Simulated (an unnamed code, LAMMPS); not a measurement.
# Liquid (Li,Cs)F at 1200 K (134 atoms): cheaper and dearer calculations compared, part 3 of 3

One fixed geometry of liquid (Li,Cs)F at 1200 K (134 atoms) is solved on a ladder of settings. A setting counts as converged where the r.m.s. difference of forces stays under 1 % of the r.m.s. force.

unnamed code; Kohn-Sham DFT, PBE, PAW (set soft_2), plane waves.

The cell: 24 Li, 43 Cs and 67 F. The network of bonds at the start is that of the classical potential that made the cell. The ion parameters were fitted for water, not for melts. Sampling is at Γ alone, for a cell whose shortest periodic width is 16 Å. The levels lack spin–orbit coupling.

So far. Step 8 (Cutoff 500 eV): Forces differ from the reference by 0.18 meV/Å r.m.s., 0.036 % of their size, well within a tolerance of 1 %; the energy by -2.3 meV/atom. Step 9 (Accuracy high): Forces differ from the reference by 0.006 meV/Å r.m.s., 0.0012 % of their size, well within a tolerance of 1 %.

## (11) What the reference run shows

The comparisons rest on this run, so its electronic structure is set out here.

Length of the force by element:

| element | coordination | atoms | mean length of the force (eV/Å) | spread | least | most |
| --- | --- | --- | --- | --- | --- | --- |
| Cs | all | 43 | 0.780 | 0.404 | 0.245 | 2.07 |
| F | all | 67 | 0.765 | 0.320 | 0.152 | 1.54 |
| Li | all | 24 | 0.848 | 0.342 | 0.302 | 1.57 |

Intrinsic-atomic-orbital charges by element:

| element | coordination | atoms | mean charge (e) | spread | least | most |
| --- | --- | --- | --- | --- | --- | --- |
| Cs | all | 43 | 0.925 | 0.0131 | 0.900 | 0.962 |
| F | all | 67 | -0.872 | 0.02 | -0.918 | -0.831 |
| Li | all | 24 | 0.775 | 0.0179 | 0.744 | 0.818 |

States in the cell by windows of 1 eV, zero at the Fermi level; the larger projections on atomic orbitals stand beside the total:

| from (eV) | to (eV) | total | F p | Cs p |
| --- | --- | --- | --- | --- |
| -10 | -9 | 0.0 | 0.0 | 0.0 |
| -9 | -8 | 2.1 | 0.1 | 2.0 |
| -8 | -7 | 44.9 | 1.2 | 43.1 |
| -7 | -6 | 147.3 | 5.3 | 140.2 |
| -6 | -5 | 61.8 | 2.6 | 58.6 |
| -5 | -4 | 1.9 | 0.1 | 1.8 |
| -4 | -3 | 0.8 | 0.7 | 0.0 |
| -3 | -2 | 66.0 | 62.0 | 1.3 |
| -2 | -1 | 217.9 | 206.3 | 5.4 |
| -1 | 0 | 115.6 | 110.4 | 2.5 |
| 0 | 1 | 1.7 | 1.6 | 0.1 |
| 1 | 3 | 0.0 | 0.0 | 0.0 |
| 3 | 4 | 2.0 | 0.0 | 0.0 |
| 4 | 5 | 20.4 | 0.7 | 0.4 |

With fixed occupations the program's Fermi level is the highest filled level; weight inside the gap is the broadening of levels at its edges.

Between -26 and -10 eV lie 220 more states.

The stored curve holds about 880 of the 928 electrons; the rest, give or take the few that broadening carries across the Fermi level, lie in deeper levels below its range.

The levels nearest the highest filled one (over half full), pooled over k-points and spins:

| level less the highest filled one (eV) | occupation |
| --- | --- |
| -0.158 | 2 |
| -0.145 | 2 |
| -0.106 | 2 |
| -0.076 | 2 |
| -0.0387 | 2 |
| 0 | 2 |
| 3.67 | 0 |
| 4.22 | 0 |
| 4.35 | 0 |
| 4.43 | 0 |
| 4.47 | 0 |
| 4.58 | 0 |

Electrostatic potential energy in the ab plane at fractional z = 0.414, with atoms of Li and Cs and F within 0.2 Å of it. With pseudopotentials it is smooth inside the atoms' cores, unlike the true potential.

Values in eV, 13 rows by 16 columns, each cell a mean:
```
  2  -2   5   7   5   4   4   6   8   6   4   6   0   8   7   7
  6   0   4   7   6   5   4   6  -6 -11   8   7  -8   6   6   5
  5 -14  -5   6   6   7   0   4   2   5   8   8   7   4   3   6
  5   4   5   5   5   6  -5   1   1   5   8   8   8   6   6   6
  6   6   6   6   4   4   6   8   1 -11   8   8   2   1   8   7
  7   6   6   7   7  -5   0   8   8   5   5   5  -7  -5   6   8
  7   6   6   6   8  -1   0   2   4   4   1 -13  -1   0 -16  -2
  3   6   5   5   6   6  -7 -20  -9   5   5  -2   6   6   2  -3
-10   5   7   6   6   6  -1 -12  -2   5   6   6   6   4 -12 -21
  1   7   6   3   5   6   3   6   7   7   7   6   7   7   0  -8
  5   6   8   6  -7   1   4  -4   3   7   6   7  -1  -4   8   5
 -5 -10   3   6   4   5   5 -10  -2  -1 -14  -6   3   3   8   5
-17 -21  -4   5   5   5   6   6   5  -5 -19 -12   6   7   6   3
```
Columns run along a (15.7 Å; values clipped at the 3rd and 97th percentile), rows up along b (15.7 Å). Atoms in or near the plane, at fractional coordinates: Li at (0.81, 0.55), Li at (0.10, 0.82), Li at (0.48, 0.14), Cs at (0.66, 0.06), F at (0.56, 0.88), F at (0.70, 0.47), F at (0.36, 0.54), F at (0.92, 0.50).

Valence density in the ab plane at fractional z = 0.414, with atoms of Li and Cs and F within 0.2 Å of it. It is the smooth field of the valence electrons, not physical close to the nuclei.

Ten steps, logarithmic in the rise over the least value, from '0' (0.00 × 1e0 e/Å³) to '9' (9.73 × 1e0 e/Å³), each cell a mean:
```
12333210000000000000000001122221122110000000
11100011110000001111001354310001467531000122
32000012221000001111013699631002478631001344
21036521110000000110012577520000123210001233
00058730000000001343211122100000000000011111
00002100000000013687521220000000000000000000
00000000000000013576421121100000001221000000
00000000011111101111101366531000024664100000
00000000011111100000002478741000024553100000
00000000000001233210001244320000001221000000
00000000000002588731000000000011115873133310
00000000000002588731000000001356423652479852
00000000000000133222322100012699841001478752
10000000000000001245554310001467531000123321
32100000000000001345455420000011100000123444
53100000000000000234444210000000000000135545
43100012221000000112221100000000000000134555
21000124543100013443100122110000000000012333
00000024442122123554211244310000012332100000
00000001111144111222342223210000136885200000
01111100000000011113885101123322136885200000
23444320000001233321342002345554212322100001
45545531000001244321000012454245310000000001
35555431000001122110000001345554210000000001
```
Columns run along a (15.7 Å), rows up along b (15.7 Å). Atoms in or near the plane, at fractional coordinates: Li at (0.81, 0.55), Li at (0.10, 0.82), Li at (0.48, 0.14), Cs at (0.66, 0.06), F at (0.56, 0.88), F at (0.70, 0.47), F at (0.36, 0.54), F at (0.92, 0.50).

Mean intrinsic-atomic-orbital charges: Cs +0.93, F -0.87, Li +0.77 e.

## (12) Distances and neighbours

These statistics describe the geometry on which the runs were made.

Density 3.09 g/cm³, 28.70 Å³ an atom.

g(r), total and by pair (bins of 0.2 Å):

| r (Å) | total | F-F | F-Cs | F-Li | Cs-Cs | Cs-Li | Li-Li |
| --- | --- | --- | --- | --- | --- | --- | --- |
| 1.80 | 0.05 | 0.00 | 0.00 | 0.27 | 0.00 | 0.00 | 0.00 |
| 2.00 | 1.77 | 0.00 | 0.00 | 9.91 | 0.00 | 0.00 | 0.00 |
| 2.20 | 1.29 | 0.00 | 0.00 | 7.23 | 0.00 | 0.00 | 0.00 |
| 2.40 | 0.24 | 0.00 | 0.00 | 1.17 | 0.00 | 0.00 | 0.86 |
| 2.60 | 0.75 | 0.10 | 1.77 | 0.43 | 0.00 | 0.00 | 2.41 |
| 2.80 | 1.58 | 0.67 | 4.01 | 0.25 | 0.00 | 0.36 | 1.28 |
| 3.00 | 1.12 | 0.44 | 2.60 | 0.10 | 0.00 | 0.99 | 1.16 |
| 3.20 | 1.29 | 1.39 | 2.18 | 0.09 | 0.64 | 1.00 | 1.56 |
| 3.40 | 1.19 | 1.77 | 1.20 | 0.41 | 0.14 | 2.04 | 1.43 |
| 3.60 | 1.16 | 2.17 | 0.82 | 0.14 | 0.79 | 1.58 | 2.09 |
| 3.80 | 0.91 | 1.08 | 0.66 | 0.40 | 1.25 | 1.76 | 0.77 |
| 4.00 | 0.88 | 1.23 | 0.54 | 0.30 | 1.04 | 1.67 | 1.64 |
| 4.20 | 0.89 | 0.96 | 0.39 | 0.74 | 1.88 | 1.52 | 0.60 |
| 4.40 | 0.87 | 0.78 | 0.38 | 1.17 | 1.88 | 1.29 | 0.00 |
| 4.60 | 0.92 | 0.81 | 0.60 | 1.21 | 1.32 | 1.33 | 0.50 |
| 4.80 | 0.88 | 0.74 | 0.71 | 1.19 | 0.92 | 1.34 | 0.00 |
| 5.00 | 1.10 | 1.25 | 1.00 | 1.11 | 1.45 | 0.89 | 0.43 |
| 5.20 | 1.02 | 1.06 | 1.06 | 0.98 | 1.22 | 0.67 | 1.19 |
| 5.40 | 0.98 | 0.94 | 1.15 | 1.17 | 1.02 | 0.46 | 0.36 |
| 5.60 | 0.99 | 0.76 | 1.05 | 1.31 | 1.16 | 0.71 | 0.84 |
| 5.80 | 1.05 | 0.85 | 1.29 | 1.05 | 1.04 | 0.79 | 1.09 |
| 6.00 | 1.11 | 1.19 | 1.31 | 1.08 | 0.78 | 0.41 | 2.20 |
| 6.20 | 0.86 | 1.33 | 0.74 | 0.77 | 0.48 | 0.62 | 1.10 |
| 6.40 | 1.08 | 0.88 | 1.21 | 1.18 | 1.01 | 1.05 | 1.30 |
| 6.60 | 0.93 | 0.83 | 1.07 | 0.85 | 0.95 | 0.88 | 0.98 |
| 6.80 | 0.99 | 0.92 | 0.89 | 1.15 | 0.93 | 1.19 | 1.14 |
| 7.00 | 0.96 | 0.90 | 1.08 | 0.91 | 0.80 | 0.95 | 0.98 |
| 7.20 | 1.00 | 0.93 | 1.00 | 1.10 | 0.80 | 1.20 | 1.03 |

Bonds by pair of elements; cutoffs follow the first minimum of g(r), held within bounds set by covalent radii, and pairs that aren't listed don't count as bonded:

| pair A-B | cutoff (Å) | bonds | mean length (Å) | spread (Å) | shortest (Å) | B about A | A about B |
| --- | --- | --- | --- | --- | --- | --- | --- |
| F-Cs | 3.77 | 222 | 3.07 | 0.319 | 2.50 | 3.31 | 5.16 |
| F-Li | 2.46 | 86 | 2.11 | 0.128 | 1.89 | 1.28 | 3.58 |

The cutoffs for F-Cs and F-Li fall short of the minimum of g(r), so counts run low and odd coordinations can be artefacts.

How many atoms have how many bonded neighbours:

| element | mean | 2 | 3 | 4 | 5 | 6 | 7 |
| --- | --- | --- | --- | --- | --- | --- | --- |
| Cs | 5.16 | 0 | 1 | 11 | 15 | 12 | 4 |
| F | 4.60 | 1 | 1 | 27 | 33 | 5 | 0 |
| Li | 3.58 | 0 | 10 | 14 | 0 | 0 | 0 |

For some of the pairs, g(r) has its first main peak near 2.8 Å (F-Cs) and 2.1 Å (F-Li).

Local excerpt of 10 atoms (numbers count through the whole input) about F107, whose charge lies farthest from its element's mean; x, y, z are measured from there.

| atom | x | y | z | distance (Å) | bonds | intrinsic-atomic-orbital charge (e) | Fx | Fy | Fz (eV/Å) |
| --- | --- | --- | --- | --- | --- | --- | --- | --- | --- |
| F107 | 0.00 | 0.00 | 0.00 | 0.00 | 4 | -0.92 | -0.38 | 0.13 | 0.10 |
| Cs51 | 0.82 | -1.85 | -1.53 | 2.54 | 4 | 0.93 | -0.32 | 0.37 | 0.85 |
| Cs63 | 1.20 | 2.56 | 0.85 | 2.95 | 4 | 0.92 | -0.49 | -0.30 | -0.12 |
| Cs49 | -1.60 | -1.39 | 2.07 | 2.96 | 4 | 0.92 | -0.39 | 0.34 | -0.09 |
| Cs62 | -2.10 | 1.86 | -1.55 | 3.21 | 4 | 0.93 | 0.47 | 0.16 | 0.29 |
| F117 | -2.83 | 1.44 | 2.57 | 4.08 | 4 | -0.91 | -0.06 | 0.13 | -0.23 |
| F125 | -1.17 | -3.92 | 1.07 | 4.23 | 4 | -0.88 | -0.06 | -0.73 | -0.13 |
| F78 | 3.66 | 2.39 | -0.06 | 4.37 | 4 | -0.88 | 1.15 | 0.67 | -0.37 |
| F109 | -0.49 | 4.32 | -0.77 | 4.41 | 4 | -0.90 | -0.16 | -0.18 | 0.25 |
| F115 | 3.15 | -1.55 | 3.29 | 4.81 | 4 | -0.88 | -0.02 | -0.57 | -0.31 |

The column of bonds counts only the pairs F-Cs within 3.77 Å, F-Li within 2.46 Å; other neighbours, such as metal atoms beside each other in a compound, aren't counted, and periodic images can show an atom twice.

## (13) Results

```
free energy per atom                             : -2261.6925 eV/atom
pressure                                         : -0.6631 GPa
r.m.s. force component                           : 0.4971 eV/Å
gap (highest filled to lowest empty level) : 3.674 eV
wall time of the 7 DFT runs                      : 12 min
```

Tightening the reference moves its forces by 0.047 % with a cutoff of 600 eV and 0.0012 % with the preset high at the same cutoff, within the tolerance. No finished run tests a denser k-mesh on its own, so convergence there is open. Among the changes of functional, dispersion, potentials or spin set against this reference that can be judged, r2SCAN+rVV10 (500 eV) moves the forces most, by 36 meV/Å r.m.s. (7.3 %). Left aside here: spin polarised (0.005 meV/Å).

The highest filled and lowest empty levels differ by 3.67 eV (at Γ alone); a semilocal functional tends to put such gaps too low. In a disordered cell it changes from sample to sample and from frame to frame.

What to keep in mind: The force components of 0.50 eV/Å r.m.s. come partly from thermal motion and partly from the difference between the classical potential and DFT. The pressure of a single frame lacks the kinetic term.

Measured cost of this study's runs, whether or not they are used above (Cs43Li24F67, 134 atoms), on shared hosts:

| program | run | level | k-mesh | cutoff | hardware | runs | wall time |
| --- | --- | --- | --- | --- | --- | --- | --- |
| unnamed code | SCF and DOS | PBE | 1×1×1 | 420 eV | 8 threads of Arm Neoverse V2 | 2 | 55 to 65 s each |
| unnamed code | SCF and DOS | PBE | 1×1×1 | 600 eV | 8 threads of Arm Neoverse V2 | 1 | 85 s |
| unnamed code | SCF and DOS | PBE, spin-polarised | 1×1×1 | 420 eV | 8 threads of Arm Neoverse V2 | 1 | 75 s |
| unnamed code | SCF and DOS | r2SCAN+rVV10 | 1×1×1 | 500 eV | 8 threads of Arm Neoverse V2 | 1 | 4 min |
| unnamed code | SCF and DOS | r2SCAN | 1×1×1 | 500 eV | 8 threads of Arm Neoverse V2 | 1 | 1.8 min |
| unnamed code | SCF and DOS | PBE | 1×1×1 | 500 eV | 8 threads of Arm Neoverse V2 | 1 | 66 s |

[Logs are printed without paths, hosts, clocks, repeated set-up lines and the standing remarks that a program may print on its own settings, such as how far it seeks lower states.]

[Hosts, paths, dates, database ids (printed as entryN), source tags and the programs' standing remarks are cut or masked in the printed files.]
